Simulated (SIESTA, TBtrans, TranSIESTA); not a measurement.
# Green-function transport: Ga chain with one bond drawn out by 0.3 Å, first of a series, part 3 of 3

How does the conductance change along a series of junctions, the first being Ga chain with one bond drawn out by 0.3 Å? The current runs along the third cell vector; the first and last atoms are layers of the leads.

SIESTA 5.4.2, TranSIESTA 5.4.2 and TBtrans 5.4.2; PBE, numerical atomic orbitals (DZP), PseudoDojo norm-conserving files converted to PSML; Green functions with half-infinite leads (the session's first sound run).

So far, transmission at the Fermi level: step 4 (transmission at zero bias, case stretch 0.3 Å) 2.80; step 6 (another cell, case stretch 0.7 Å) 2.05; step 8 (another cell, case stretch 1.2 Å) 1.03.

## Step 9: The junction at zero bias, case stretch 1.8 Å

This step: PBE, numerical atomic orbitals (DZP), PseudoDojo norm-conserving files converted to PSML; open system by non-equilibrium Green functions (TranSIESTA 5.4.2).

Changed here: stretch 1.8 Å.

File DEV.fdf:

```
SystemLabel DEV
NumberOfAtoms 10
NumberOfSpecies 1
%block ChemicalSpeciesLabel
  1 31 Ga
%endblock ChemicalSpeciesLabel
LatticeConstant 1.0 Ang
%block LatticeVectors
  9.000000 0.000000 0.000000
  0.000000 9.000000 0.000000
  0.000000 0.000000 27.300000
%endblock LatticeVectors
AtomicCoordinatesFormat Ang
%block AtomicCoordinatesAndAtomicSpecies
  4.500000 4.500000 1.275000 1
  4.500000 4.500000 3.825000 1
  4.500000 4.500000 6.375000 1
  4.500000 4.500000 8.925000 1
  4.500000 4.500000 11.475000 1
  4.500000 4.500000 15.825000 1
  4.500000 4.500000 18.375000 1
  4.500000 4.500000 20.925000 1
  4.500000 4.500000 23.475000 1
  4.500000 4.500000 26.025000 1
%endblock AtomicCoordinatesAndAtomicSpecies
XC.Functional GGA
XC.Authors PBE
PAO.BasisSize DZP
PAO.EnergyShift 0.01 Ry
PAO.SplitNorm 0.15
Mesh.Cutoff 250 Ry
ElectronicTemperature 300 K
Spin non-polarized
MaxSCFIterations 200
SCF.MustConverge true
SCF.DM.Tolerance 0.002
SCF.H.Tolerance 0.03 eV
TS.SCF.DM.Tolerance 0.0001
TS.SCF.H.Tolerance 2.205e-04 Ry
SCF.Mixer.Method Pulay
SCF.Mixer.Weight 0.1
SCF.Mixer.History 10
WriteMullikenPop 1
%block kgrid.MonkhorstPack
  1 0 0 0.0
  0 1 0 0.0
  0 0 6 0.0
%endblock kgrid.MonkhorstPack
%block TS.Elecs
  Left
  Right
%endblock TS.Elecs
%block TS.Elec.Left
  HS ELEC.TSHS
  chemical-potential Left
  semi-inf-direction -A3
  electrode-position 1
  bulk true
  Eta 0.0001 eV
  Out-of-core true
  tbt.Out-of-core false
%endblock TS.Elec.Left
%block TS.Elec.Right
  HS ELEC.TSHS
  chemical-potential Right
  semi-inf-direction +A3
  electrode-position end -1
  bulk true
  Eta 0.0001 eV
  Out-of-core true
  tbt.Out-of-core false
%endblock TS.Elec.Right
%block TS.ChemPots
  Left
  Right
%endblock TS.ChemPots
%block TS.ChemPot.Left
  mu V/2
  contour.eq
    begin
      C-Left
      T-Left
    end
%endblock TS.ChemPot.Left
%block TS.Contour.C-Left
  part circle
  from -40.0 eV + V/2 to -10 kT + V/2
  points 25
  method g-legendre
%endblock TS.Contour.C-Left
%block TS.Contour.T-Left
  part tail
  from prev to inf
  points 10
  method g-fermi
%endblock TS.Contour.T-Left
%block TS.ChemPot.Right
  mu -V/2
  contour.eq
    begin
      C-Right
      T-Right
    end
%endblock TS.ChemPot.Right
%block TS.Contour.C-Right
  part circle
  from -40.0 eV - V/2 to -10 kT - V/2
  points 25
  method g-legendre
%endblock TS.Contour.C-Right
%block TS.Contour.T-Right
  part tail
  from prev to inf
  points 10
  method g-fermi
%endblock TS.Contour.T-Right
TS.Elecs.Neglect.Principal true
TS.Contours.Eq.Pole 2.5 eV
%block TS.Contours.nEq
  neq
%endblock TS.Contours.nEq
%block TS.Contour.nEq.neq
  part line
  from -|V|/2 - 5 kT to |V|/2 + 5 kT
  delta 0.02 eV
  method mid-rule
%endblock TS.Contour.nEq.neq
SaveElectrostaticPotential true
DM.UseSaveDM true
SolutionMethod transiesta
TS.Voltage 0 eV
TS.SCF.dQ.Converge false
TS.Contours.nEq.Eta 0.005 eV
```

Started as:

```sh
OMP_NUM_THREADS=1 mpirun -n 2 siesta DEV.fdf > s3.scf0.out
```

Log:

```text
[...]
initatomlists: Number of atoms, orbitals, and projectors:     10   180   180
siesta: k-grid: Number of k-points = 4
ts: Voltage                                         =    0.0000 Volts
Attempting to read DM, EDM from TSDE file... Failed...
Attempting to read DM from file... Failed...
InitMesh: MESH = 90 x 90 x 270 = 2187000
[...]
iscf     Eharris(eV)        E_KS(eV)     FreeEng(eV)     dDmax    Ef(eV) dHmax(eV)
[...]
ts-scf:   10   -24788.615391   -24788.568277   -24788.568277  0.001128 -3.714468  0.045606
[...]
ts-q:    51.089    38.205     0.819    38.205     0.819 -0.243E-01
ts-scf:   13   -24788.571381   -24788.571147   -24788.571147  0.000009 -3.714468  0.000673
[...]
SCF Convergence by DM+H criterion
max |DM_out - DM_in|         :     0.0000094035
max |H_out - H_in|      (eV) :     0.0006728687
     Q(TS) - Q(dev)          :    -0.0242557286
SCF cycle converged after 13 iterations
Total charge                  [Q]  :    129.97574
Excess charge                [dQ]  : -2.42557E-02
siesta:         Total =  -20782.404442
siesta:         Fermi =      -3.714468
dhscf: Vacuum level (max, mean) =    0.032019   -0.112579 eV
Job completed
```

Wall time 46 s (2 MPI ranks of Arm Neoverse V1, shared host); peak memory 0.72 GiB.

The open region is not held to a fixed charge; it ends 0.024 electron under neutrality, which is small.

## Step 10: T(E) at 0 V, case stretch 1.8 Å

This step: PBE, numerical atomic orbitals (DZP), PseudoDojo norm-conserving files converted to PSML; open system by non-equilibrium Green functions (TBtrans 5.4.2).

File TBT.fdf:

```
TS.Voltage 0 eV
%block TBT.k
  1 0 0 0.0
  0 1 0 0.0
  0 0 1 0.0
%endblock TBT.k
%block TBT.Contour.line
  from -2.0125 eV to 2.0125 eV
  delta 0.025 eV
  method mid-rule
%endblock TBT.Contour.line
TBT.T.Bulk true
TBT.DOS.Gf true
TBT.T.Eig 3
TBT.Elecs.Eta 0.0001 eV
TBT.DOS.A true
TBT.Current.Orb true
%include DEV.fdf
```

Started as:

```sh
OMP_NUM_THREADS=1 mpirun -n 2 tbtrans TBT.fdf > s3.tbt0.out
```

Log:

```text
[set-up: chosen lines alone; mixer, timer, moment and ruler lines and repeats of a warning are left out throughout]
                           *  WELCOME TO TBtrans  *
reinit: Reading from file TBT.fdf
reinit: System Label: DEV
tbt: Number of transport k-points = 1
tbt: Electronic temperature (reference)             =  300.0000 K
tbt: No applied bias
tbt:           >> Electrodes <<
tbt: >> Left
tbt:   Chemical shift                               =    0.000000 eV
tbt:   Electronic temperature                       =  300.000000 K
[...]
Overlap          :  S(52,124)|@R=2 =   0.00
 Right principal cell is extending out with 64 elements:
    Atom 1 connects with atom 3
    Orbital 16 connects with orbital 52
    Hamiltonian value: |H(16,214)|@R=-2 =  0.653E-10 eV
    Overlap          :  S(16,214)|@R=-2 =   0.00
Region (4): [A]-device
  [ 4 -- 7 ]
  [ 1 -- 3 ]
  [ 4 -- 6 ]
  [ 8 -- 10 ]
  [ 5 -- 7 ]
Region (3): [TRI] device region
tbt: [memory] sum of electrode and sparse: 826.758 kB
tbt: Estimated file size of DEV.TBT.nc: 2.557 MB
[...]
Currents (ensure entire Fermi function window):
Left -> Right, V [V] / I [A]:  0.00000     V /  0.00000     A
Left -> Right, V [V] / P [W]:  0.00000     V /  0.00000     W
```

Run time: 2.3 s. Hardware: 2 MPI ranks; peak memory 0.19 GiB.

One spin; set to 0 where a lead has no channel. The transmission by energy, zero at the Fermi level:

energy (eV), transmission and a bar:
```
   -2.000      0.095 #####
   -1.800      0.106 ######
   -1.600      0.122 ######
   -1.525      0.129 #######
   -1.400      0.015 
   -1.200      0.116 ######
   -1.000      0.133 #######
   -0.800      0.146 ########
   -0.600      0.159 #########
   -0.400      0.172 #########
   -0.200      0.253 ##############
    0.000      0.338 ###################
    0.200      0.348 ####################
    0.400      0.354 ####################
    0.600      0.364 #####################
    0.800      0.377 ######################
    1.000      0.395 #######################
    1.200      0.415 ########################
    1.400      0.437 #########################
    1.600      0.461 ###########################
    1.800      0.487 ############################
    2.000      0.514 ##############################
```

The conductance is 0.336 G0, 0.12 times that of the case stretch 0.3 Å. The largest eigenchannels at the Fermi level pass 0.20, 0.070 and 0.070.

## Step 11: The junction at zero bias, case stretch 2.5 Å

This step: PBE, numerical atomic orbitals (DZP), PseudoDojo norm-conserving files converted to PSML; open system by non-equilibrium Green functions (TranSIESTA 5.4.2).

Changed here: stretch 2.5 Å.

DEV.fdf, as its differences from that of step 9:

```diff
@@ -10,3 +10,3 @@
   0.000000 9.000000 0.000000
-  0.000000 0.000000 27.300000
+  0.000000 0.000000 28.000000
 %endblock LatticeVectors
@@ -19,7 +19,7 @@
   4.500000 4.500000 11.475000 1
-  4.500000 4.500000 15.825000 1
-  4.500000 4.500000 18.375000 1
-  4.500000 4.500000 20.925000 1
-  4.500000 4.500000 23.475000 1
-  4.500000 4.500000 26.025000 1
+  4.500000 4.500000 16.525000 1
+  4.500000 4.500000 19.075000 1
+  4.500000 4.500000 21.625000 1
+  4.500000 4.500000 24.175000 1
+  4.500000 4.500000 26.725000 1
 %endblock AtomicCoordinatesAndAtomicSpecies
```

Started as:

```sh
OMP_NUM_THREADS=1 mpirun -n 2 siesta DEV.fdf > s4.scf0.out
```

Log:

```text
[...]
initatomlists: Number of atoms, orbitals, and projectors:     10   180   180
siesta: k-grid: Number of k-points = 4
ts: Voltage                                         =    0.0000 Volts
Attempting to read DM, EDM from TSDE file... Failed...
Attempting to read DM from file... Failed...
InitMesh: MESH = 90 x 90 x 270 = 2187000
[...]
iscf     Eharris(eV)        E_KS(eV)     FreeEng(eV)     dDmax    Ef(eV) dHmax(eV)
[...]
ts-scf:   10   -24788.061638   -24788.004014   -24788.004014  0.002057 -3.712703  0.032735
[...]
ts-q:    51.078    38.208     0.817    38.209     0.817 -0.220E-01
ts-scf:   13   -24787.994618   -24787.990993   -24787.990993  0.000098 -3.712703  0.001267
[...]
SCF Convergence by DM+H criterion
max |DM_out - DM_in|         :     0.0000980892
max |H_out - H_in|      (eV) :     0.0012665019
     Q(TS) - Q(dev)          :    -0.0220499867
SCF cycle converged after 13 iterations
Total charge                  [Q]  :    129.97795
Excess charge                [dQ]  : -2.20500E-02
siesta:         Total =  -20782.286804
siesta:         Fermi =      -3.712703
dhscf: Vacuum level (max, mean) =    0.037413   -0.131185 eV
Job completed
```

Wall time 42 s (2 MPI ranks); peak memory 0.72 GiB.

The open region is not held to a fixed charge; it ends 0.022 electron under neutrality, which is small.

## Step 12: T(E) at 0 V, case stretch 2.5 Å

This step: PBE, numerical atomic orbitals (DZP), PseudoDojo norm-conserving files converted to PSML; open system by non-equilibrium Green functions (TBtrans 5.4.2).

TBT.fdf is that of step 10.

Started as:

```sh
OMP_NUM_THREADS=1 mpirun -n 2 tbtrans TBT.fdf > s4.tbt0.out
```

Log:

```text
[set-up: chosen lines alone; mixer, timer, moment and ruler lines and repeats of a warning are left out throughout]
                           *  WELCOME TO TBtrans  *
reinit: Reading from file TBT.fdf
reinit: System Label: DEV
tbt: Number of transport k-points = 1
tbt: Electronic temperature (reference)             =  300.0000 K
tbt: No applied bias
tbt:           >> Electrodes <<
tbt: >> Left
tbt:   Chemical shift                               =    0.000000 eV
tbt:   Electronic temperature                       =  300.000000 K
[...]
Overlap          :  S(52,124)|@R=2 =   0.00
 Right principal cell is extending out with 64 elements:
    Atom 1 connects with atom 3
    Orbital 16 connects with orbital 52
    Hamiltonian value: |H(16,214)|@R=-2 =  0.653E-10 eV
    Overlap          :  S(16,214)|@R=-2 =   0.00
Region (4): [A]-device
  [ 4 -- 7 ]
  [ 1 -- 3 ]
  [ 4 -- 6 ]
  [ 8 -- 10 ]
  [ 5 -- 7 ]
Region (3): [TRI] device region
tbt: [memory] sum of electrode and sparse: 816.094 kB
tbt: Estimated file size of DEV.TBT.nc: 2.427 MB
[...]
Currents (ensure entire Fermi function window):
Left -> Right, V [V] / I [A]:  0.00000     V /  0.00000     A
Left -> Right, V [V] / P [W]:  0.00000     V /  0.00000     W
```

Elapsed: 2.3 s, on 2 MPI ranks; peak memory 0.19 GiB.

One spin; set to 0 where a lead has no channel. Transmission against energy, zero at the Fermi level:

energy (eV), transmission and a bar:
```
   -2.000      0.018 ###
   -1.800      0.020 ###
   -1.600      0.024 ####
   -1.525      0.026 ####
   -1.400      0.003 
   -1.200      0.025 ####
   -1.000      0.030 #####
   -0.800      0.034 #####
   -0.600      0.038 ######
   -0.400      0.043 #######
   -0.200      0.059 ##########
    0.000      0.075 #############
    0.200      0.081 ##############
    0.400      0.087 ###############
    0.600      0.094 ################
    0.800      0.102 #################
    1.000      0.111 ###################
    1.200      0.122 #####################
    1.400      0.134 #######################
    1.600      0.147 #########################
    1.800      0.161 ###########################
    2.000      0.176 ##############################
```

The conductance is 0.0750 G0, 0.027 times that of the case stretch 0.3 Å. The largest eigenchannels at the Fermi level pass 0.054, 0.011 and 0.011. The thermopower is negative, since T(E) rises through the Fermi level.

## Step 13: Self-consistent junction, 0 V, box 9 × 9 × 28.7 Å, case stretch 3.2 Å

This step: PBE, numerical atomic orbitals (DZP), PseudoDojo norm-conserving files converted to PSML; open system by non-equilibrium Green functions (TranSIESTA 5.4.2).

Changed here: stretch 3.2 Å.

DEV.fdf, as its differences from that of step 11:

```diff
@@ -10,3 +10,3 @@
   0.000000 9.000000 0.000000
-  0.000000 0.000000 28.000000
+  0.000000 0.000000 28.700000
 %endblock LatticeVectors
@@ -19,7 +19,7 @@
   4.500000 4.500000 11.475000 1
-  4.500000 4.500000 16.525000 1
-  4.500000 4.500000 19.075000 1
-  4.500000 4.500000 21.625000 1
-  4.500000 4.500000 24.175000 1
-  4.500000 4.500000 26.725000 1
+  4.500000 4.500000 17.225000 1
+  4.500000 4.500000 19.775000 1
+  4.500000 4.500000 22.325000 1
+  4.500000 4.500000 24.875000 1
+  4.500000 4.500000 27.425000 1
 %endblock AtomicCoordinatesAndAtomicSpecies
```

Started as:

```sh
OMP_NUM_THREADS=1 mpirun -n 2 siesta DEV.fdf > s5.scf0.out
```

Log:

```text
[...]
initatomlists: Number of atoms, orbitals, and projectors:     10   180   180
siesta: k-grid: Number of k-points = 4
ts: Voltage                                         =    0.0000 Volts
Attempting to read DM, EDM from TSDE file... Failed...
Attempting to read DM from file... Failed...
InitMesh: MESH = 90 x 90 x 288 = 2332800
[...]
iscf     Eharris(eV)        E_KS(eV)     FreeEng(eV)     dDmax    Ef(eV) dHmax(eV)
[...]
ts-scf:    9   -24787.983002   -24787.985228   -24787.985228  0.000367 -3.711429  0.002913
[...]
ts-q:    51.077    38.219     0.803    38.219     0.803 -0.258E-01
ts-scf:   12   -24787.980880   -24787.984117   -24787.984117  0.000096 -3.711429  0.000287
[...]
SCF Convergence by DM+H criterion
max |DM_out - DM_in|         :     0.0000961313
max |H_out - H_in|      (eV) :     0.0002869573
     Q(TS) - Q(dev)          :    -0.0257513317
SCF cycle converged after 12 iterations
Total charge                  [Q]  :    129.97425
Excess charge                [dQ]  : -2.57513E-02
siesta:         Total =  -20782.215757
siesta:         Fermi =      -3.711429
dhscf: Vacuum level (max, mean) =    0.040357   -0.145530 eV
Job completed
```

The job ended after 42 s (2 MPI ranks; peak memory 0.73 GiB).

The open region is not held to a fixed charge; it ends 0.026 electron under neutrality, which is small.

## Step 14: Transmission at zero bias, box 9 × 9 × 28.7 Å, case stretch 3.2 Å

This step: PBE, numerical atomic orbitals (DZP), PseudoDojo norm-conserving files converted to PSML; open system by non-equilibrium Green functions (TBtrans 5.4.2).

TBT.fdf is that of step 12.

Started as:

```sh
OMP_NUM_THREADS=1 mpirun -n 2 tbtrans TBT.fdf > s5.tbt0.out
```

Log:

```text
[set-up: chosen lines alone; mixer, timer, moment and ruler lines and repeats of a warning are left out throughout]
                           *  WELCOME TO TBtrans  *
reinit: Reading from file TBT.fdf
reinit: System Label: DEV
tbt: Number of transport k-points = 1
tbt: Electronic temperature (reference)             =  300.0000 K
tbt: No applied bias
tbt:           >> Electrodes <<
tbt: >> Left
tbt:   Chemical shift                               =    0.000000 eV
tbt:   Electronic temperature                       =  300.000000 K
[...]
Overlap          :  S(52,124)|@R=2 =   0.00
 Right principal cell is extending out with 64 elements:
    Atom 1 connects with atom 3
    Orbital 16 connects with orbital 52
    Hamiltonian value: |H(16,214)|@R=-2 =  0.653E-10 eV
    Overlap          :  S(16,214)|@R=-2 =   0.00
Region (4): [A]-device
  [ 4 -- 7 ]
  [ 1 -- 3 ]
  [ 4 -- 5 ]
  [ 8 -- 10 ]
  [ 6 -- 7 ]
Region (3): [TRI] device region
tbt: [memory] sum of electrode and sparse: 789.031 kB
tbt: Estimated file size of DEV.TBT.nc: 2.219 MB
[...]
Currents (ensure entire Fermi function window):
Left -> Right, V [V] / I [A]:  0.00000     V /  0.00000     A
Left -> Right, V [V] / P [W]:  0.00000     V /  0.00000     W
```

Elapsed: 2.3 s, on 2 MPI ranks; peak memory 0.2 GiB.

One spin; set to 0 where a lead has no channel. Table of transmission by energy, zero at the Fermi level:

| energy (eV) | transmission |
| --- | --- |
| -2.000 | 0.00272 |
| -1.800 | 0.00326 |
| -1.600 | 0.00402 |
| -1.525 | 0.00427 |
| -1.400 | 4.9e-4 |
| -1.200 | 0.00439 |
| -1.000 | 0.00543 |
| -0.800 | 0.00642 |
| -0.600 | 0.00751 |
| -0.400 | 0.00871 |
| -0.200 | 0.0113 |
| 0.000 | 0.0141 |
| 0.200 | 0.0159 |
| 0.400 | 0.0178 |
| 0.600 | 0.0202 |
| 0.800 | 0.0229 |
| 1.000 | 0.0260 |
| 1.200 | 0.0295 |
| 1.400 | 0.0336 |
| 1.600 | 0.0382 |
| 1.800 | 0.0434 |
| 2.000 | 0.0492 |

The conductance is 0.0141 G0, 0.0050 times that of the case stretch 0.3 Å. The largest eigenchannels at the Fermi level pass 0.012, 0.0012 and 0.0012. The thermopower is negative, since T(E) rises through the Fermi level. By hand: Mott's formula S = −(π²k²T/3e) d ln T/dE has the factor 7.33 µV/K × eV at 300 K; T(−0.05 eV) = 0.01360 and T(+0.05 eV) = 0.01453 give a slope of 0.660 per eV and S ≈ -4.84 µV/K, against -5.02 from the full integral.

## Step 15: Side by side

Results by setting:

| case | conductance (G₀) | thermopower (μV/K) |
| --- | --- | --- |
| stretch 0.3 Å | 2.793 | -0.4264 |
| stretch 0.7 Å | 2.046 | -1.201 |
| stretch 1.2 Å | 1.023 | -2.066 |
| stretch 1.8 Å | 0.3362 | -2.898 |
| stretch 2.5 Å | 0.07503 | -3.956 |
| stretch 3.2 Å | 0.01406 | -5.023 |

The runs together. Transmission against energy, zero at the Fermi level:

| energy (eV) | stretch 0.3 Å | stretch 0.7 Å | stretch 1.2 Å | stretch 1.8 Å | stretch 2.5 Å | stretch 3.2 Å |
| --- | --- | --- | --- | --- | --- | --- |
| -2.0000 | 0.938 | 0.689 | 0.328 | 0.0948 | 0.0176 | 0.00272 |
| -1.7500 | 0.945 | 0.717 | 0.360 | 0.110 | 0.0213 | 0.00343 |
| -1.5000 | 0.971 | 0.787 | 0.404 | 0.121 | 0.0236 | 0.00391 |
| -1.2500 | 0.923 | 0.666 | 0.335 | 0.109 | 0.0232 | 0.00407 |
| -1.0000 | 0.937 | 0.711 | 0.383 | 0.133 | 0.0297 | 0.00543 |
| -0.7500 | 0.942 | 0.730 | 0.409 | 0.150 | 0.0351 | 0.00668 |
| -0.5000 | 0.946 | 0.744 | 0.431 | 0.165 | 0.0408 | 0.00809 |
| -0.2500 | 0.948 | 0.755 | 0.452 | 0.181 | 0.0469 | 0.00971 |
| 0.0000 | 2.80 | 2.05 | 1.03 | 0.338 | 0.0752 | 0.0141 |
| 0.2500 | 2.80 | 2.04 | 1.02 | 0.349 | 0.0824 | 0.0163 |
| 0.5000 | 2.79 | 2.00 | 1.01 | 0.358 | 0.0902 | 0.0190 |
| 0.7500 | 2.78 | 1.99 | 1.01 | 0.374 | 0.0999 | 0.0222 |
| 1.0000 | 2.77 | 1.98 | 1.02 | 0.395 | 0.111 | 0.0260 |
| 1.2500 | 2.77 | 1.99 | 1.05 | 0.420 | 0.125 | 0.0305 |
| 1.5000 | 2.78 | 2.01 | 1.08 | 0.449 | 0.140 | 0.0358 |
| 1.7500 | 2.78 | 2.03 | 1.12 | 0.481 | 0.157 | 0.0420 |
| 2.0000 | 2.78 | 2.06 | 1.16 | 0.514 | 0.176 | 0.0492 |

## Step 16: The series

This step: conductance over a series of junctions (SIESTA post-processed).

The members are gathered to read the trend.

Conductance against stretch:

| stretch (Å) | conductance (G0 = 2e²/h, a cell) |
| --- | --- |
| 0.30 | 2.79 |
| 0.70 | 2.05 |
| 1.20 | 1.02 |
| 1.80 | 0.336 |
| 2.50 | 0.0750 |
| 3.20 | 0.0141 |

Thermopower against stretch:

| stretch (Å) | thermopower (μV/K) |
| --- | --- |
| 0.30 | -0.426 |
| 0.70 | -1.20 |
| 1.20 | -2.07 |
| 1.80 | -2.90 |
| 2.50 | -3.96 |
| 3.20 | -5.02 |

## Step 17: Results

- conductance, stretch 0.3 Å: 2.79 G₀
- conductance, stretch 3.2 Å: 0.0141 G₀

In words: The conductance goes from 2.79 to 0.0141 G0 as the stretch goes from 0.3 to 3.2 Å, falling at every step. In the case stretch 0.3 Å the junction passes 93 % of what the lead's channels allow, close to ballistic. The geometry stands as built, unrelaxed; at zero bias the first case bears forces up to 0.57 eV/Å on atoms away from the electrode layers. The leads are evenly spaced chains of single atoms, an idealisation: real ones can dimerise or buckle, and some carry moments. Of the session's 22 records, 8 are not shown: repeated electrode runs and relaxations, cycles of the same form as earlier ones, some side tests of settings, or summaries that rest on unsound runs.

[Logs are printed without paths, hosts, clocks, repeated set-up lines and the standing remarks that a program may print on its own settings, such as how far it seeks lower states.]

[Hosts, paths, dates, database ids (printed as entryN), source tags and the programs' standing remarks are cut or masked in the printed files.]

[The hand estimate by Mott's formula is printed only where it lies within 25 % of the full integral.]
